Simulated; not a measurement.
**1T-ZrSSe monolayer in a perpendicular field**

Wanted: the out-of-plane response of the 1T-ZrSSe monolayer. A positive field points along +c.

Program: an electronic-structure code. Level of theory: plane-wave DFT, PBE-D3(BJ), built-in PAW. Results are calculated unless marked as measured.

This is a report of a sequence of runs, with most program output left out.

### Step 1. The starting structure

The cell holds 3 atoms: 1 Se, 1 Zr and 1 S. Cell: a = 3.740 Å, b = 3.740 Å, c = 37.602 Å, α = 90.0°, β = 90.0°, γ = 120.0°. Vacuum lies along c.

### Step 2. Relaxing the slab

The starting cell is a guess, so the in-plane lattice and the atoms are relaxed first, with the slab cut off from its images along the normal.

Input file input.yaml:

```yaml
crystal:
  lattice:
    - [3.74, 0.0, 0.0]
    - [-1.87, 3.2389350102, 0.0]
    - [0.0, 0.0, 37.6022577791]
  atoms:
    - { symbol: Se, position: [0.6666666667, 0.3333333333, 0.4560896343] }
    - { symbol: Zr, position: [0.0, 0.0, 0.5032857557] }
    - { symbol: S, position: [0.3333333333, 0.6666666667, 0.5439103657] }
  periodic: [true, true, false]
kpoints:
  mp_grid: { grid: [12, 12, 1] }
hamiltonian:
  xc: pbe
  dispersion: d3bj
scf:
  occupations: { method: fermi_dirac, width: 0.05 }
  convergence: { dr2_threshold: 1.0e-09 }
relax:
  f_tol: 0.004
  max_steps: 90
  cell: {}
output:
  write_potential: true
  write_density: true
  volumetric_format: npy
```

Launch:

```sh
> dft run input.yaml --threads 2 --pin off --max-ram 3072MiB --backend cpu --events-out ev --progress --plain --runs-dir out
```

Wall time 41 s (2 threads of AMD EPYC 7R13 (Zen 3), shared host); peak memory 0.74 GiB.

Relaxation path:

```tsv
step	energy less that of the first step (eV)	largest force component (eV/Å)	volume (Å³)
1	0.0000	1.3952	455.50
2	-0.1754	0.6562	451.35
3	-0.2123	0.0561	449.45
4	-0.2135	0.0164	447.09
5	-0.2136	0.0034	445.96
6*	-0.2134	0.0034	445.96
```

Relaxation steps marked * repeat the geometry before them on a plane-wave basis chosen anew for their cell, so energy and pressure can jump there.

The run keeps the 6 symmetry operations that it works with, so distortions that break them were not tested.

```tsv
cell as run	before	after	change
a (Å)	3.740	3.701	-1.1 %
b (Å)	3.740	3.701	-1.1 %
```

The atoms that moved most (Å, along periodic axes as changes of fractional coordinates times the final cell, across vacuum about the mean position):

```tsv
atom	dx	dy	dz	length
S3	0.000	0.000	-0.127	0.127
Se1	0.000	0.000	0.127	0.127
```

Final coordinates:

```xyz
3
Lattice="3.7006 0.0000 0.0000 -1.8503 3.2048 0.0000 0.0000 0.0000 37.6023" Properties=species:S:1:pos:R:3
Se    1.8503    1.0683   17.2765
Zr    0.0000    0.0000   18.9248
S     0.0000    2.1366   20.3256
```

The lattice constant a goes from 3.740 to 3.701 Å.

### Step 3. Single point, field 0

A sawtooth potential applies the field, turning back in the middle of the vacuum. With the dipole correction the typed value is the field outside the slab. The induced dipole is small, so the SCF threshold is tight.

The cell differs from the one that the last finished run ended in (c 37.602 → 21.049 Å).

Input file input.yaml:

```yaml
crystal:
  lattice:
    - [3.7006370889, 0.0, 0.0]
    - [-1.8503185445, 3.2048457292, 0.0]
    - [0.0, 0.0, 21.049079579]
  atoms:
    - { symbol: Se, position: [0.6666666667, 0.3333333333, 0.42757214] }
    - { symbol: Zr, position: [0.0, 0.0, 0.5058801897] }
    - { symbol: S, position: [0.3333333333, 0.6666666667, 0.57242786] }
kpoints:
  mp_grid: { grid: [12, 12, 1] }
  band_path:
    path: [[0, 0, 0], [0.5, 0, 0], [0.33333333, 0.33333333, 0], [0, 0, 0]]
    npoints: 16
hamiltonian:
  xc: pbe
  dispersion: d3bj
scf:
  occupations: { method: fermi_dirac, width: 0.02585 }
  convergence: { dr2_threshold: 1.0e-10 }
efield:
  axis: 3
  dipole_correction: true
  ramp_position: 0.97
  ramp_width: 0.06
  amplitude: 0
output:
  dos: { projected: true, e_range: [-6, 5] }
  write_potential: true
  write_density: true
  volumetric_format: npy
  elf: true
```

Wall time 7.3 s (2 threads); peak memory 0.57 GiB; 14 s of CPU time.

This step gave:

```
dipole along the normal            : 0.001997 e·Å
gap along the path                 : 0.6232 eV
smallest direct gap along the path : 1.241 eV
step between the vacuum levels     : -0.03048 eV
ionisation energy, upper face      : 5.767 eV
electron affinity, upper face      : 5.144 eV
ionisation energy, lower face      : 5.798 eV
gap, the smaller of path and mesh  : 0.6232 eV
```

Running mean over a fixed 2.8 Å (it still follows the layers) of the planar mean; the ramp of the sawtooth is left out. The electron's electrostatic potential energy less the Fermi level by z:

z (Å), electron's electrostatic potential energy less the Fermi level (eV) and a bar from the least value:
```
     2.92       5.49 ##############################
     3.36       5.49 ##############################
     3.80       5.49 ##############################
     4.09       5.49 ##############################
     4.53       5.49 ##############################
     4.97       5.49 ##############################
     5.41       5.49 ##############################
     5.85       5.47 ##############################
     6.14       5.44 ##############################
     6.58       5.27 ##############################
     7.02       4.64 ############################
     7.45       3.51 ##########################
     7.89       2.18 #######################
     8.33       0.68 ###################
     8.62      -0.45 #################
     9.06      -2.81 ############
     9.50      -5.52 ######
     9.94      -7.10 ##
    10.38      -7.83 #
    10.67      -8.15 
    11.11      -8.17 
    11.55      -7.12 ##
    11.99      -4.60 ########
    12.42      -1.77 ##############
    12.72      -0.26 #################
    13.16       1.68 ######################
    13.59       3.45 ##########################
    14.03       4.78 ############################
    14.47       5.30 ##############################
    14.91       5.42 ##############################
    15.20       5.45 ##############################
    15.64       5.46 ##############################
    16.08       5.46 ##############################
    16.52       5.46 ##############################
    16.96       5.46 ##############################
    17.25       5.46 ##############################
    17.69       5.46 ##############################
    18.13       5.46 ##############################
```

The density of states has structure finer than the step of the table below, so its rows give means over 0.2 eV, whole bins alone (the curve runs from -6 to 2.3 eV). Peaks (eV: height): -4.26: 3.93, -3.82: 7.56, -3.63: 10.3, -3.02: 28.0, -2.91: 6.34, -1.81: 4.96, 2.19: 6.45.

Table of density of states by energy, zero at the Fermi level of the run, which the smearing sets inside the gap; means over each step:

```tsv
energy (eV)	density of states (states/eV a cell)
-5.2	0
-5.0	0.00512
-4.8	1.02
-4.6	1.33
-4.4	2.24
-4.2	2.91
-4.0	2.20
-3.8	4.20
-3.6	5.50
-3.4	0.803
-3.2	4.15
-3.0	8.52
-2.8	4.56
-2.6	2.29
-2.4	1.74
-2.2	1.49
-2.0	2.14
-1.8	3.45
-1.6	3.57
-1.4	3.40
-1.2	2.47
-1.0	1.83
-0.8	0.551
-0.6	0.355
-0.4	0.170
-0.2	7.5e-4
0.0	0
0.2	0
0.4	0.719
0.6	1.46
0.8	1.66
1.0	2.92
1.2	2.41
1.4	1.33
1.6	1.30
1.8	1.57
2.0	2.31
2.2	3.26
```

Projected DOS per atom over height of the atomic layer and energy from the Fermi level. Layers: Se Zr S from below.

Ten even steps from '_' (0.00 states/eV) to '@' (2.45 states/eV), each cell a mean:
```
..%%..
..==__
__==__
..%%__
__==__
______
______
______
::__..
**..--
%%..==
++..::
--....
++==##
--**@@
++--**
----==
::--++
....::
______
______
______
```
Columns: height of the atomic layer (Å) from 9 to 12.0 (not evenly spaced); rows upwards: energy from the Fermi level (eV) from -5.96 to 2.32.

Electronic bands along the path, in eV, zero at the Fermi level of the run, which the smearing sets inside the gap:

```tsv
point	band 14	band 15	band 16	band 17	band 18	band 19	band 20	band 21
Γ	-3.17	-1.54	-0.30	-0.30	0.94	0.94	1.68	4.41
halfway	-2.98	-2.80	-1.21	-1.15	0.69	2.10	2.35	3.73
M	-3.03	-2.96	-1.83	-1.32	0.32	2.59	2.92	4.72
halfway	-3.01	-2.75	-2.29	-1.88	1.06	2.48	2.64	4.17
K	-3.70	-2.58	-2.36	-2.29	1.72	2.18	2.43	4.32
halfway	-3.26	-2.65	-1.89	-1.16	1.23	1.66	2.70	3.73
Γ	-3.17	-1.54	-0.30	-0.30	0.94	0.94	1.68	4.41
```

Valence density in the ca plane at fractional y = 0.000, with atoms of Zr within 0.2 Å of it. It is the smooth field of the valence electrons, not physical close to the nuclei.

Values in e/Å³, 6 rows by 16 columns, each cell a mean:
```
0.0 0.0 0.0 0.0 0.0 0.1 0.7 3.3 0.8 0.0 0.0 0.0 0.0 0.0 0.0 0.0
0.0 0.0 0.0 0.0 0.0 0.2 0.3 0.6 0.3 0.1 0.0 0.0 0.0 0.0 0.0 0.0
0.0 0.0 0.0 0.0 0.0 0.3 0.3 0.2 0.3 0.2 0.0 0.0 0.0 0.0 0.0 0.0
0.0 0.0 0.0 0.0 0.0 0.2 0.3 0.2 0.3 0.2 0.0 0.0 0.0 0.0 0.0 0.0
0.0 0.0 0.0 0.0 0.0 0.1 0.3 1.3 0.4 0.1 0.0 0.0 0.0 0.0 0.0 0.0
0.0 0.0 0.0 0.0 0.0 0.1 0.8 3.6 1.0 0.0 0.0 0.0 0.0 0.0 0.0 0.0
```
Columns run along c (16.0 Å, from fractional 0.16 to 0.92 of the cell), rows up along a (3.7 Å). Atoms in or near the plane, at fractional coordinates: Zr at (0.51, 0.00).

Electrostatic potential energy in the ca plane at fractional y = 0.000, with atoms of Zr within 0.2 Å of it. With pseudopotentials it is smooth inside the atoms' cores, unlike the true potential.

Values in eV, 6 rows by 16 columns, each cell a mean:
```
  4   4   4   4   4   4   3  -2 -31 -32  -3   3   4   4   4   4
  4   4   4   4   4   4   2  -1 -11 -12  -1   3   4   4   4   4
  4   4   4   4   4   4   1  -4  -1  -1  -2   3   4   4   4   4
  4   4   4   4   4   4   1  -3  -2  -3  -1   3   4   4   4   4
  4   4   4   4   4   4   3  -1 -18 -19  -1   3   4   4   4   4
  4   4   4   4   4   4   3  -2 -33 -35  -4   3   4   4   4   4
```
Columns run along c (16.0 Å, from fractional 0.09 to 0.85 of the cell; values clipped at the 3rd and 97th percentile), rows up along a (3.7 Å). Atoms in or near the plane, at fractional coordinates: Zr at (0.51, 0.00).

ELF in the ca plane at fractional y = 0.000, with atoms of Zr within 0.2 Å of it. It is the smooth field of the valence electrons, not physical close to the nuclei.

Values, 6 rows by 16 columns, each cell a mean:
```
0.00 0.00 0.00 0.00 0.03 0.14 0.31 0.68 0.34 0.09 0.01 0.00 0.00 0.00 0.00 0.00
0.00 0.00 0.00 0.01 0.18 0.53 0.40 0.31 0.37 0.47 0.11 0.01 0.00 0.00 0.00 0.00
0.00 0.00 0.00 0.05 0.42 0.72 0.64 0.25 0.69 0.71 0.26 0.02 0.00 0.00 0.00 0.00
0.00 0.00 0.00 0.04 0.36 0.70 0.59 0.19 0.62 0.67 0.22 0.01 0.00 0.00 0.00 0.00
0.00 0.00 0.00 0.01 0.11 0.39 0.32 0.52 0.30 0.32 0.06 0.00 0.00 0.00 0.00 0.00
0.00 0.00 0.00 0.00 0.02 0.08 0.33 0.54 0.38 0.05 0.01 0.00 0.00 0.00 0.00 0.00
```
Columns run along c (16.0 Å, from fractional 0.16 to 0.92 of the cell), rows up along a (3.7 Å). Atoms in or near the plane, at fractional coordinates: Zr at (0.51, 0.00).

The gap is 0.62 eV, with the valence edge 5.77 eV and the conduction edge 5.14 eV under the upper vacuum level.

### Step 4. Single point, field 0.1 V/Å

input.yaml, as its differences from that of step 3:

```diff
@@ -25,5 +25,4 @@
   ramp_width: 0.06
-  amplitude: 0
+  amplitude: 0.1
 output:
-  dos: { projected: true, e_range: [-6, 5] }
   write_potential: true
@@ -31,2 +30 @@
   volumetric_format: npy
-  elf: true
```

Elapsed: 7.5 s, on 2 threads; peak memory 0.53 GiB; 15 s of CPU time.

The dipole is 0.0347 e·Å, 0.0327 e·Å from its value without field, and the gap 0.628 eV.

### Step 5. Atoms held, field -0.1 V/Å

input.yaml, as its differences from that of step 4:

```diff
@@ -25,3 +25,3 @@
   ramp_width: 0.06
-  amplitude: 0.1
+  amplitude: -0.1
 output:
```

It took 7.5 s on 2 threads; peak memory 0.52 GiB; 15 s of CPU time.

The dipole is -0.0307 e·Å, -0.0327 e·Å from its value without field, and the gap 0.618 eV.

### Step 6. Response, atoms held

This step: plane-wave DFT, PBE-D3(BJ), built-in PAW; response to a field along the normal, atoms held.

The dipoles give the slope, and the difference of two potentials shows where the field is screened.

Numbers from this step:

```yaml
equivalent_conductor_thickness_p_eps_0ae: 4.993 Å
distance_between_the_outer_atoms: 3.049 Å
```

Dipole of the cell against applied field:

```tsv
applied field (V/Å)	dipole of the cell (e·Å)
-0.1000	-0.0307
0.0000	0.00200
0.1000	0.0347
```

Local field over the applied field, running mean. From the potentials at -0.1 and 0.1 V/Å; running mean over 2.5 Å. The local field over applied field by z:

```tsv
z (Å)	local field over applied field
4.5	0.999
5.0	0.996
5.5	0.989
6.0	0.969
6.5	0.917
7.0	0.810
7.5	0.650
8.0	0.472
8.5	0.297
9.0	0.154
9.5	0.0780
10.0	0.0545
10.5	0.0501
11.0	0.0641
11.5	0.101
12.0	0.185
12.5	0.327
13.0	0.499
13.5	0.676
14.0	0.831
14.5	0.931
15.0	0.975
15.5	0.992
16.0	0.998
16.5	0.999
```

Electrons, planar mean, per unit field. Induced electron density against z:

```tsv
z (Å)	induced electron density (e/Å³ per V/Å)
4.09	1.6e-6
4.53	4.6e-6
4.97	1.3e-5
5.41	3.7e-5
5.85	1.0e-4
6.29	2.6e-4
6.72	6.3e-4
7.16	0.00144
7.60	0.00279
8.04	0.00370
8.48	0.00219
8.92	7.2e-4
9.36	6.3e-4
9.79	-1.8e-4
10.23	-8.5e-4
10.82	2.9e-4
11.26	3.4e-4
11.69	-4.8e-4
12.13	-7.0e-4
12.57	-0.00282
13.01	-0.00373
13.45	-0.00244
13.89	-0.00115
14.33	-4.7e-4
14.76	-1.8e-4
15.20	-6.6e-5
15.64	-2.3e-5
16.08	-7.9e-6
16.52	-2.6e-6
16.96	-8.8e-7
```

The smaller of the gaps on the path and on the k-mesh, counted as 0 under 0.03 eV. Table of gap by applied field:

```tsv
applied field (V/Å)	gap (eV)
-0.1000	0.618
0.0000	0.623
0.1000	0.628
```

By hand: between -0.1 and 0.1 V/Å the dipole changes by 0.06545 e·Å, a slope of 0.3272 e·Å²/V. A perfect conductor of thickness t has p = ε₀AEt, so t = 180.95 × 0.3272 / 11.860 = 4.99 Å (e/ε₀ = 180.95 V·Å, A in Å²).

The induced dipole is that of a conductor 4.99 Å thick.

### Step 7. What came out

```yaml
gap_without_field: 0.623 eV
ionisation_energy_upper_face: 5.77 eV
electron_affinity_upper_face: 5.14 eV
step_between_the_vacuum_levels: -0.0305 eV
equivalent_conductor_thickness_atoms_held: 4.99 Å
```

In words: The induced dipole equals that of a perfect conductor 4.99 Å thick, while the outer atoms lie 3.05 Å apart; an out-of-plane ε follows only once a thickness t is chosen, by 1 − 1/ε = 4.99 Å / t. The two faces differ: the vacuum level above lies 0.03 eV lower than the one below. The gap stays within 0.01 eV of 0.62 eV over the fields run, up to 0.1 V/Å in size. Semilocal functionals give gaps that are too small, and excitons are not included. Spin-orbit coupling is left out.

[Logs are printed without paths, hosts, clocks, repeated set-up lines and the standing remarks that a program may print on its own settings, such as how far it seeks lower states.]

[Hosts, paths, dates, database ids (printed as entryN), source tags and the programs' standing remarks are cut or masked in the printed files.]

[Maps of the electrostatic potential energy from the program leave out the sawtooth potential of an applied field or a dipole correction, so their vacuum need not be flat; planar profiles and work functions include it.]

[The density of states shown here was stored with 400 of the rows of the run's finer table, so its peaks can read low, often by over a quarter, or be missed, and its means over a window can be off by a tenth or more.]
